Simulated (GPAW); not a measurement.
**An Al chain with an O atom bridging one bond: converging a transmission**

Wanted: a convergence study of zero-bias transport through an Al chain with an O atom bridging one bond, with run times.

Program: GPAW 26.7.0. Level of theory: GPAW LCAO, PAW setups; Landauer transmission from Green's functions with principal layers (ASE), zero bias. Results are calculated unless marked as measured.

## Step 1: The starting structure

The cell holds 13 atoms: 12 Al and 1 O. Cell: a = 9.000 Å, b = 9.000 Å, c = 29.000 Å, α = 90.0°, β = 90.0°, γ = 90.0°. Regions: left lead, 6 atoms (6 Al); channel, 1 atom (1 O); right lead, 6 atoms (6 Al). Vacuum lies along a and b. The structure is stacked along c, and the current runs across the ab planes.

## Step 2: The reference run

All settings start at ordinary values; they are then varied in turn, with meshes following the cell where its length changes.

Contents of run.py:

```python
import json
import numpy as np
from ase import Atoms
from ase.transport.calculators import TransportCalculator
from gpaw import GPAW, FermiDirac
from gpaw.lcao.tools import get_lcao_hamiltonian
from scipy.linalg import eigh

# The junction with lead layers at both ends, along the third cell vector
device = Atoms(
    ['Al', 'Al', 'Al', 'Al', 'Al', 'Al', 'O', 'Al', 'Al', 'Al', 'Al', 'Al', 'Al'],
    positions=[
        [4.50000, 4.50000, 1.20000],
        [4.50000, 4.50000, 3.60000],
        [4.50000, 4.50000, 6.00000],
        [4.50000, 4.50000, 8.40000],
        [4.50000, 4.50000, 10.80000],
        [4.50000, 4.50000, 13.20000],
        [5.50847, 4.50000, 14.50000],
        [4.50000, 4.50000, 15.80000],
        [4.50000, 4.50000, 18.20000],
        [4.50000, 4.50000, 20.60000],
        [4.50000, 4.50000, 23.00000],
        [4.50000, 4.50000, 25.40000],
        [4.50000, 4.50000, 27.80000]],
    cell=[[9.0, 0.0, 0.0], [0.0, 9.0, 0.0], [0.0, 0.0, 29.0]],
    pbc=True)

# One principal layer of the lead: the first 4 atoms of the device
lead = Atoms(
    ['Al', 'Al', 'Al', 'Al'],
    positions=[
        [4.50000, 4.50000, 1.20000],
        [4.50000, 4.50000, 3.60000],
        [4.50000, 4.50000, 6.00000],
        [4.50000, 4.50000, 8.40000]],
    cell=[[9.0, 0.0, 0.0], [0.0, 9.0, 0.0], [0.0, 0.0, 9.6]],
    pbc=True)

settings = dict(mode='lcao', basis='dzp', xc='LDA', h=0.18,
                occupations=FermiDirac(0.1), maxiter=250,
                mixer=dict(beta=0.1, nmaxold=8, weight=100.0),
                convergence=dict(density=0.0001))
energies = np.arange(-3, 3 + 1e-9, 0.075)
eta = 0.0001
n1, n2 = 1, 1
# k and -k transmit alike, so half of the mesh across the current serves
mesh = [(i, j) for i in range(n1) for j in range(n2) if (i, j) <= (-i % n1, -j % n2)]
weights = np.array([1 if (i, j) == (-i % n1, -j % n2) else 2 for i, j in mesh]) / (n1 * n2)

# [... helper functions left out ...]
fermi_lead = ground_state(lead, (1, 1, 12), 'lead.txt')
fermi_device = ground_state(device, (1, 1, 3), 'device.txt')
# [... loop over the mesh left out, but for ...]
        # Shift the lead onto the potential of the device's first layer
        shift = ((H[:, 0, 0] - H0[:, 0, 0]) / S0[0, 0]).real.mean()
# [...]
kT = 8.617333e-5 * 77
bias = [0.1, 0.2, 0.5, 1.0, 1.5, 2.0]
# [... integrals and printing left out ...]
```

Command:

```bash
> OMP_NUM_THREADS=1 OPENBLAS_NUM_THREADS=2 python run.py
```

Log:

```text
basis functions: device 169, principal layer 52
Fermi level: lead -3.2559 eV, device -3.1828 eV; lead shifted by 0.0085 eV
largest coupling past the next layer 1.19e-15 eV, largest misfit of the first layer 0.075 eV
  E-E_F (eV)   T (one spin)  channels
    -3.000    1.1601e-01    1.0000
    -2.925    1.1631e-01    1.0000
    -2.850    1.1660e-01    1.0000
    -2.775    1.1687e-01    1.0000
    -2.700    1.1706e-01    1.0000
    -2.625    1.1712e-01    1.0000
    -2.550    1.1699e-01    1.0000
    -2.475    1.1660e-01    1.0000
    -2.400    1.1586e-01    1.0000
    -2.325    1.1470e-01    1.0000
    -2.250    1.1302e-01    1.0000
    -2.175    1.1075e-01    1.0000
    -2.100    1.0780e-01    1.0000
    -2.025    1.0408e-01    1.0000
    -1.950    9.9500e-02    1.0000
    -1.875    9.3972e-02    1.0000
[...]
2.475    1.2795e+00    3.0000
     2.550    1.3017e+00    3.0000
     2.625    1.3251e+00    3.0000
     2.700    1.3493e+00    3.0000
     2.775    1.3744e+00    3.0000
     2.850    1.4003e+00    3.0000
     2.925    1.4268e+00    3.0000
     3.000    1.4539e+00    3.0000
conductance at 77 K: 0.47628 G0 a cell; thermopower 4.337 uV/K
current from the zero-bias T(E) at 0.1 V: 3.6804 uA
current from the zero-bias T(E) at 0.2 V: 7.3524 uA
current from the zero-bias T(E) at 0.5 V: 18.898 uA
current from the zero-bias T(E) at 1.0 V: 30.106 uA
current from the zero-bias T(E) at 1.5 V: 32.41 uA
current from the zero-bias T(E) at 2.0 V: 44.325 uA
```

Run time: 2.3 min. Hardware: 2 threads of Intel Xeon Platinum 8259CL at 2.50GHz (Skylake/Cascade Lake), shared host; peak memory 1.5 GiB.

Numbers from this step:

```yaml
conductance: 0.4763 G₀
thermopower: 4.337 μV/K
largest_coupling_past_the_next_principal_layer: 1.19e-15 eV
largest_misfit_of_the_first_principal_layer: 0.07531 eV
shift_that_aligns_the_lead: 0.008538 eV
basis_functions_of_the_junction: 169
basis_functions_of_a_principal_layer: 52
transmission_at_the_fermi_level_one_spin: 0.4773
open_channels_of_the_lead_at_the_fermi_level_one_spin: 2
```

One spin. The transmission, zone mean by energy, zero at the Fermi level:

```
energy (eV)  transmission, zone mean
      -3.00                    0.116
      -2.85                    0.117
      -2.70                    0.117
      -2.55                    0.117
      -2.33                    0.115
      -2.17                    0.111
      -2.02                    0.104
      -1.88                   0.0940
      -1.73                   0.0797
      -1.57                   0.0601
      -1.35                   0.0172
      -1.20                  8.3e-10
      -1.05                  1.8e-10
      -0.90                  1.2e-10
      -0.75                  1.0e-10
      -0.60                  9.0e-11
      -0.38                    0.543
      -0.30                     1.00
      -0.23                    0.805
      -0.07                    0.556
       0.00                    0.477
       0.07                    0.393
       0.23                    0.241
       0.38                    0.154
       0.60                    0.113
       0.75                    0.136
       0.90                    0.977
       1.05                     1.09
       1.20                     1.10
       1.35                     1.11
       1.57                     1.12
       1.73                     1.13
       1.88                     1.15
       2.02                     1.17
       2.17                     1.20
       2.33                     1.24
       2.55                     1.30
       2.70                     1.35
       2.85                     1.40
       3.00                     1.45
```

Crossings of the lead's bands, unfolded to its shortest repeat. Open channels, zone mean against energy, zero at the Fermi level:

energy (eV), open channels, zone mean and a bar:
```
    -3.00       1.00 ##########
    -2.85       1.00 ##########
    -2.70       1.00 ##########
    -2.55       1.00 ##########
    -2.33       1.00 ##########
    -2.17       1.00 ##########
    -2.02       1.00 ##########
    -1.88       1.00 ##########
    -1.73       1.00 ##########
    -1.57       1.00 ##########
    -1.35       1.00 ##########
    -1.20       0.00 
    -1.05       0.00 
    -0.90       0.00 
    -0.75       0.00 
    -0.60       0.00 
    -0.38       2.00 ####################
    -0.23       2.00 ####################
    -0.07       2.00 ####################
     0.00       2.00 ####################
     0.07       2.00 ####################
     0.23       2.00 ####################
     0.38       2.00 ####################
     0.60       2.00 ####################
     0.75       2.00 ####################
     0.90       3.00 ##############################
     1.05       3.00 ##############################
     1.20       3.00 ##############################
     1.35       3.00 ##############################
     1.57       3.00 ##############################
     1.73       3.00 ##############################
     1.88       3.00 ##############################
     2.02       3.00 ##############################
     2.17       3.00 ##############################
     2.33       3.00 ##############################
     2.55       3.00 ##############################
     2.70       3.00 ##############################
     2.85       3.00 ##############################
     3.00       3.00 ##############################
```

Not self-consistent under bias; the bias window is split evenly. Table of current through one cell, from the zero-bias transmission by bias:

```
bias (V)  current through one cell, from the zero-bias transmission (μA)
   0.100                                                            3.68
   0.200                                                            7.35
   0.500                                                            18.9
   1.000                                                            30.1
   1.500                                                            32.4
   2.000                                                            44.3
```

Couplings past the next layer reach 1.2e-15 eV, small enough to drop; the matrix elements of the cell's first layer differ from the bulk lead's by up to 0.075 eV. That layer keeps its own values in the calculation, and only beyond it is the lead taken as perfect. The Fermi levels of lead and junction count from different zeros of potential, one for each periodic cell; with both set to zero, the small remaining shift is what aligns them. By hand: G = 0.4763 × 77.48 μS = 36.9 μS, a resistance of 27.1 kΩ; at 0.1 V a linear junction would pass 3.69 μA, and the integral over the bias window gives 3.68 μA. Mott's formula, S = -(π²/3)(k_B²T/e) d ln T/dE, has the prefactor 1.88 μV/K·eV at 77 K; T = 0.5558 at -0.075 eV and 0.3929 at 0.075 eV give a slope of -2.31 per eV and S = 4.35 μV/K, beside 4.34 μV/K from the thermal integral, which interpolates the same grid.

## Step 3: Smearing: width = 0.01

Smearing helps the SCF of a metal converge, but it blurs occupations at band edges near the Fermi level.

Changes to run.py since step 2:

```diff
@@ -40,3 +40,3 @@
 settings = dict(mode='lcao', basis='dzp', xc='LDA', h=0.18,
-                occupations=FermiDirac(0.1), maxiter=250,
+                occupations=FermiDirac(0.01), maxiter=250,
                 mixer=dict(beta=0.1, nmaxold=8, weight=100.0),
```

Log:

```text
basis functions: device 169, principal layer 52
Fermi level: lead -3.2815 eV, device -3.2213 eV; lead shifted by 0.0180 eV
largest coupling past the next layer 1.20e-15 eV, largest misfit of the first layer 0.106 eV
  E-E_F (eV)   T (one spin)  channels
    -3.000    1.1371e-01    1.0000
    -2.925    1.1381e-01    1.0000
    -2.850    1.1402e-01    1.0000
    -2.775    1.1429e-01    1.0000
    -2.700    1.1461e-01    1.0000
    -2.625    1.1491e-01    1.0000
    -2.550    1.1512e-01    1.0000
    -2.475    1.1517e-01    1.0000
    -2.400    1.1495e-01    1.0000
    -2.325    1.1436e-01    1.0000
    -2.250    1.1331e-01    1.0000
    -2.175    1.1168e-01    1.0000
    -2.100    1.0937e-01    1.0000
    -2.025    1.0628e-01    1.0000
    -1.950    1.0231e-01    1.0000
    -1.875    9.7368e-02    1.0000
[...]
2.475    1.2690e+00    3.0000
     2.550    1.2898e+00    3.0000
     2.625    1.3114e+00    3.0000
     2.700    1.3338e+00    3.0000
     2.775    1.3571e+00    3.0000
     2.850    1.3814e+00    3.0000
     2.925    1.4065e+00    3.0000
     3.000    1.4328e+00    3.0000
conductance at 77 K: 0.56101 G0 a cell; thermopower 4.401 uV/K
current from the zero-bias T(E) at 0.1 V: 4.3066 uA
current from the zero-bias T(E) at 0.2 V: 8.5147 uA
current from the zero-bias T(E) at 0.5 V: 21.099 uA
current from the zero-bias T(E) at 1.0 V: 27.767 uA
current from the zero-bias T(E) at 1.5 V: 29.889 uA
current from the zero-bias T(E) at 2.0 V: 40.632 uA
```

Elapsed: 2.3 min, on 2 threads; peak memory 1.5 GiB.

This step gave:

```yaml
conductance: 0.5610 G₀
thermopower: 4.401 μV/K
largest_coupling_past_the_next_principal_layer: 1.20e-15 eV
largest_misfit_of_the_first_principal_layer: 0.1065 eV
shift_that_aligns_the_lead: 0.01803 eV
transmission_at_the_fermi_level_one_spin: 0.5642
```

One spin. Table of transmission, zone mean by energy, zero at the Fermi level:

energy (eV), transmission, zone mean and a bar:
```
    -3.00       0.11 ##
    -2.85       0.11 ##
    -2.70       0.11 ##
    -2.55       0.12 ##
    -2.33       0.11 ##
    -2.17       0.11 ##
    -2.02       0.11 ##
    -1.88       0.10 ##
    -1.73       0.08 ##
    -1.57       0.07 #
    -1.35       0.03 #
    -1.20       0.00 
    -1.05       0.00 
    -0.90       0.00 
    -0.75       0.00 
    -0.60       0.00 
    -0.38       0.00 
    -0.23       0.91 ###################
    -0.07       0.64 #############
     0.00       0.56 ############
     0.07       0.45 #########
     0.23       0.24 #####
     0.38       0.14 ###
     0.60       0.10 ##
     0.75       0.12 ###
     0.90       0.85 ##################
     1.05       1.08 #######################
     1.20       1.10 #######################
     1.35       1.10 #######################
     1.57       1.11 #######################
     1.73       1.12 ########################
     1.88       1.14 ########################
     2.02       1.17 ########################
     2.17       1.20 #########################
     2.33       1.23 ##########################
     2.55       1.29 ###########################
     2.70       1.33 ############################
     2.85       1.38 #############################
     3.00       1.43 ##############################
```

Crossings of the lead's bands, unfolded to its shortest repeat. Table of open channels, zone mean by energy, zero at the Fermi level:

energy (eV), open channels, zone mean and a bar:
```
    -3.00       1.00 ##########
    -2.77       1.00 ##########
    -2.55       1.00 ##########
    -2.40       1.00 ##########
    -2.17       1.00 ##########
    -1.95       1.00 ##########
    -1.73       1.00 ##########
    -1.57       1.00 ##########
    -1.35       1.00 ##########
    -1.12       0.00 
    -0.90       0.00 
    -0.75       0.00 
    -0.53       0.00 
    -0.30       2.00 ####################
    -0.07       2.00 ####################
     0.00       2.00 ####################
     0.07       2.00 ####################
     0.30       2.00 ####################
     0.53       2.00 ####################
     0.75       2.00 ####################
     0.90       3.00 ##############################
     1.12       3.00 ##############################
     1.35       3.00 ##############################
     1.57       3.00 ##############################
     1.73       3.00 ##############################
     1.95       3.00 ##############################
     2.17       3.00 ##############################
     2.40       3.00 ##############################
     2.55       3.00 ##############################
     2.77       3.00 ##############################
     3.00       3.00 ##############################
```

Not self-consistent under bias; the bias window is split evenly. Current through one cell, from the zero-bias transmission against bias:

```csv
bias (V),"current through one cell, from the zero-bias transmission (μA)"
0.100,4.31
0.200,8.51
0.500,21.1
1.000,27.8
1.500,29.9
2.000,40.6
```

The conductance, 0.561 G₀, lies 18 % above that of the base run.

## Step 4: Varying the smearing: width = 0.03

Changes to run.py since step 3:

```diff
@@ -40,3 +40,3 @@
 settings = dict(mode='lcao', basis='dzp', xc='LDA', h=0.18,
-                occupations=FermiDirac(0.01), maxiter=250,
+                occupations=FermiDirac(0.03), maxiter=250,
                 mixer=dict(beta=0.1, nmaxold=8, weight=100.0),
```

Log:

```text
basis functions: device 169, principal layer 52
Fermi level: lead -3.2803 eV, device -3.2152 eV; lead shifted by 0.0139 eV
largest coupling past the next layer 1.49e-15 eV, largest misfit of the first layer 0.099 eV
  E-E_F (eV)   T (one spin)  channels
    -3.000    1.1273e-01    1.0000
    -2.925    1.1283e-01    1.0000
    -2.850    1.1303e-01    1.0000
    -2.775    1.1332e-01    1.0000
    -2.700    1.1365e-01    1.0000
    -2.625    1.1398e-01    1.0000
    -2.550    1.1422e-01    1.0000
    -2.475    1.1430e-01    1.0000
    -2.400    1.1411e-01    1.0000
    -2.325    1.1356e-01    1.0000
    -2.250    1.1254e-01    1.0000
    -2.175    1.1093e-01    1.0000
    -2.100    1.0864e-01    1.0000
    -2.025    1.0556e-01    1.0000
    -1.950    1.0158e-01    1.0000
    -1.875    9.6629e-02    1.0000
[...]
2.475    1.2684e+00    3.0000
     2.550    1.2897e+00    3.0000
     2.625    1.3120e+00    3.0000
     2.700    1.3353e+00    3.0000
     2.775    1.3595e+00    3.0000
     2.850    1.3845e+00    3.0000
     2.925    1.4104e+00    3.0000
     3.000    1.4371e+00    3.0000
conductance at 77 K: 0.5618 G0 a cell; thermopower 4.355 uV/K
current from the zero-bias T(E) at 0.1 V: 4.3201 uA
current from the zero-bias T(E) at 0.2 V: 8.5633 uA
current from the zero-bias T(E) at 0.5 V: 21.325 uA
current from the zero-bias T(E) at 1.0 V: 28.037 uA
current from the zero-bias T(E) at 1.5 V: 30.089 uA
current from the zero-bias T(E) at 2.0 V: 40.917 uA
```

The job ended after 2.5 min (2 threads; peak memory 1.5 GiB).

Numbers from this step:

```yaml
conductance: 0.5618 G₀
thermopower: 4.355 μV/K
largest_coupling_past_the_next_principal_layer: 1.49e-15 eV
largest_misfit_of_the_first_principal_layer: 0.09914 eV
shift_that_aligns_the_lead: 0.01389 eV
transmission_at_the_fermi_level_one_spin: 0.5645
```

One spin. Transmission, zone mean against energy, zero at the Fermi level:

energy (eV), transmission, zone mean and a bar:
```
  -3.0000       0.11 ##
  -2.7750       0.11 ##
  -2.4750       0.11 ##
  -2.2500       0.11 ##
  -2.0250       0.11 ##
  -1.7250       0.08 ##
  -1.5000       0.05 #
  -1.2750       0.01 
  -0.9750       0.00 
  -0.7500       0.00 
  -0.5250       0.00 
  -0.2250       0.91 ###################
   0.0000       0.56 ############
   0.2250       0.24 #####
   0.5250       0.11 ##
   0.7500       0.12 ##
   0.9750       1.04 ######################
   1.2750       1.10 #######################
   1.5000       1.11 #######################
   1.7250       1.12 #######################
   2.0250       1.17 ########################
   2.2500       1.21 #########################
   2.4750       1.27 ##########################
   2.7750       1.36 ############################
   3.0000       1.44 ##############################
```

Crossings of the lead's bands, unfolded to its shortest repeat. The open channels, zone mean by energy, zero at the Fermi level:

| energy (eV) | open channels, zone mean |
| --- | --- |
| -3.0000 | 1 |
| -2.7750 | 1 |
| -2.4750 | 1 |
| -2.2500 | 1 |
| -2.0250 | 1 |
| -1.7250 | 1 |
| -1.5000 | 1 |
| -1.2750 | 1 |
| -0.9750 | 0 |
| -0.7500 | 0 |
| -0.5250 | 0 |
| -0.2250 | 2 |
| 0.0000 | 2 |
| 0.2250 | 2 |
| 0.5250 | 2 |
| 0.7500 | 2 |
| 0.9750 | 3 |
| 1.2750 | 3 |
| 1.5000 | 3 |
| 1.7250 | 3 |
| 2.0250 | 3 |
| 2.2500 | 3 |
| 2.4750 | 3 |
| 2.7750 | 3 |
| 3.0000 | 3 |

Not self-consistent under bias; the bias window is split evenly. The current through one cell, from the zero-bias transmission by bias:

| bias (V) | current through one cell, from the zero-bias transmission (μA) |
| --- | --- |
| 0.100 | 4.32 |
| 0.200 | 8.56 |
| 0.500 | 21.3 |
| 1.000 | 28.0 |
| 1.500 | 30.1 |
| 2.000 | 40.9 |

The conductance, 0.562 G₀, lies 18 % above that of the base run.

## Step 5: Varying the smearing: width = 0.2

Changes to run.py since step 4:

```diff
@@ -40,3 +40,3 @@
 settings = dict(mode='lcao', basis='dzp', xc='LDA', h=0.18,
-                occupations=FermiDirac(0.03), maxiter=250,
+                occupations=FermiDirac(0.2), maxiter=250,
                 mixer=dict(beta=0.1, nmaxold=8, weight=100.0),
```

Log:

```text
basis functions: device 169, principal layer 52
Fermi level: lead -3.2145 eV, device -3.1457 eV; lead shifted by 0.0036 eV
largest coupling past the next layer 1.20e-15 eV, largest misfit of the first layer 0.048 eV
  E-E_F (eV)   T (one spin)  channels
    -3.000    1.2355e-01    1.0000
    -2.925    1.2378e-01    1.0000
    -2.850    1.2384e-01    1.0000
[...]
2.925    1.4453e+00    3.0000
     3.000    1.4726e+00    3.0000
conductance at 77 K: 0.36578 G0 a cell; thermopower 4.453 uV/K
current from the zero-bias T(E) at 0.1 V: 2.8434 uA
current from the zero-bias T(E) at 0.2 V: 5.7359 uA
current from the zero-bias T(E) at 0.5 V: 15.311 uA
current from the zero-bias T(E) at 1.0 V: 27.328 uA
current from the zero-bias T(E) at 1.5 V: 30.192 uA
current from the zero-bias T(E) at 2.0 V: 46.387 uA
```

It took 2.3 min on 2 threads; peak memory 1.5 GiB.

The conductance, 0.366 G₀, lies 23 % below that of the base run.

[end of part 1 of 5]

[Logs are printed without paths, hosts, clocks, repeated set-up lines and the standing remarks that a program may print on its own settings, such as how far it seeks lower states.]

[Hosts, paths, dates, database ids (printed as entryN), source tags and the programs' standing remarks are cut or masked in the printed files.]
